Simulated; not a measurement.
Computed results, one entry a study. Some values are withheld and marked by numbers in brackets.

### Vibrations at V_B-H3 in BN (F-43m)

The cell holds 66 atoms: 31 B, 32 N and 3 H. Its edges and angles: a = 7.219 Å, b = 7.219 Å, c = 7.219 Å, α = 90.0°, β = 90.0°, γ = 90.0°. It derives from BN (space group F-43m). Nearest the centre at fractional (0.500, 0.500, 0.500): H66 at 0.80 Å, H65 at 0.80 Å, H64 at 0.80 Å, N53 at 1.63 Å, N46 at 1.72 Å, N31 at 1.73 Å, N8 at 1.73 Å, B59 at 2.53 Å.

* method: plane-wave PAW DFT, r2SCAN; finite-displacement force constants among the atoms nearest to a defect, the others at rest
* program: unnamed code
* settings: cutoff 500 eV, 1×1×1 k-mesh, smearing width 0.01 eV, host energy dense -272.003 eV/atom, host miss at planned k 0.0414062 eV/atom, planned k 1x1x1 Gamma-centred, sites displaced 7, cell from the host's, relaxed in a run of its own
* cost: 1 run, 2.5 min in all on 4 threads of Arm Neoverse V1, shared host (the runs of this entry)
* notes: One k-point samples the zone, so gaps and level spacings can miss the band edges. The program’s warnings: xc grid below advised for finite displacements. Limits: harmonic modes at zero temperature, the far atoms held, one cell of 66 atoms sampled at the zone centre, and r2SCAN’s own bond lengths, which move frequencies by a few per cent. The run warns that the grid of the exchange–correlation energy is coarse for finite displacements.
* atoms displaced: 7
* highest modes: [2]
* highest mode lies on: [1]

**Question.** What are the withheld values?

[1] highest mode lies on (B31H3N32 (V_B-H3)): 3 H atoms, share 0.95. The highest mode among the displaced atoms lies at 3657 cm⁻¹, with a share of 0.95 on 3 H atoms.
[2] highest modes (B31H3N32 (V_B-H3)): 3657, 3458, 3458, 1441 (2 modes) cm⁻¹. The highest mode among the displaced atoms lies at 3657 cm⁻¹, with a share of 0.95 on 3 H atoms.

[Hosts, paths, dates, database ids (printed as entryN), source tags and the programs' standing remarks are cut or masked in the printed files.]
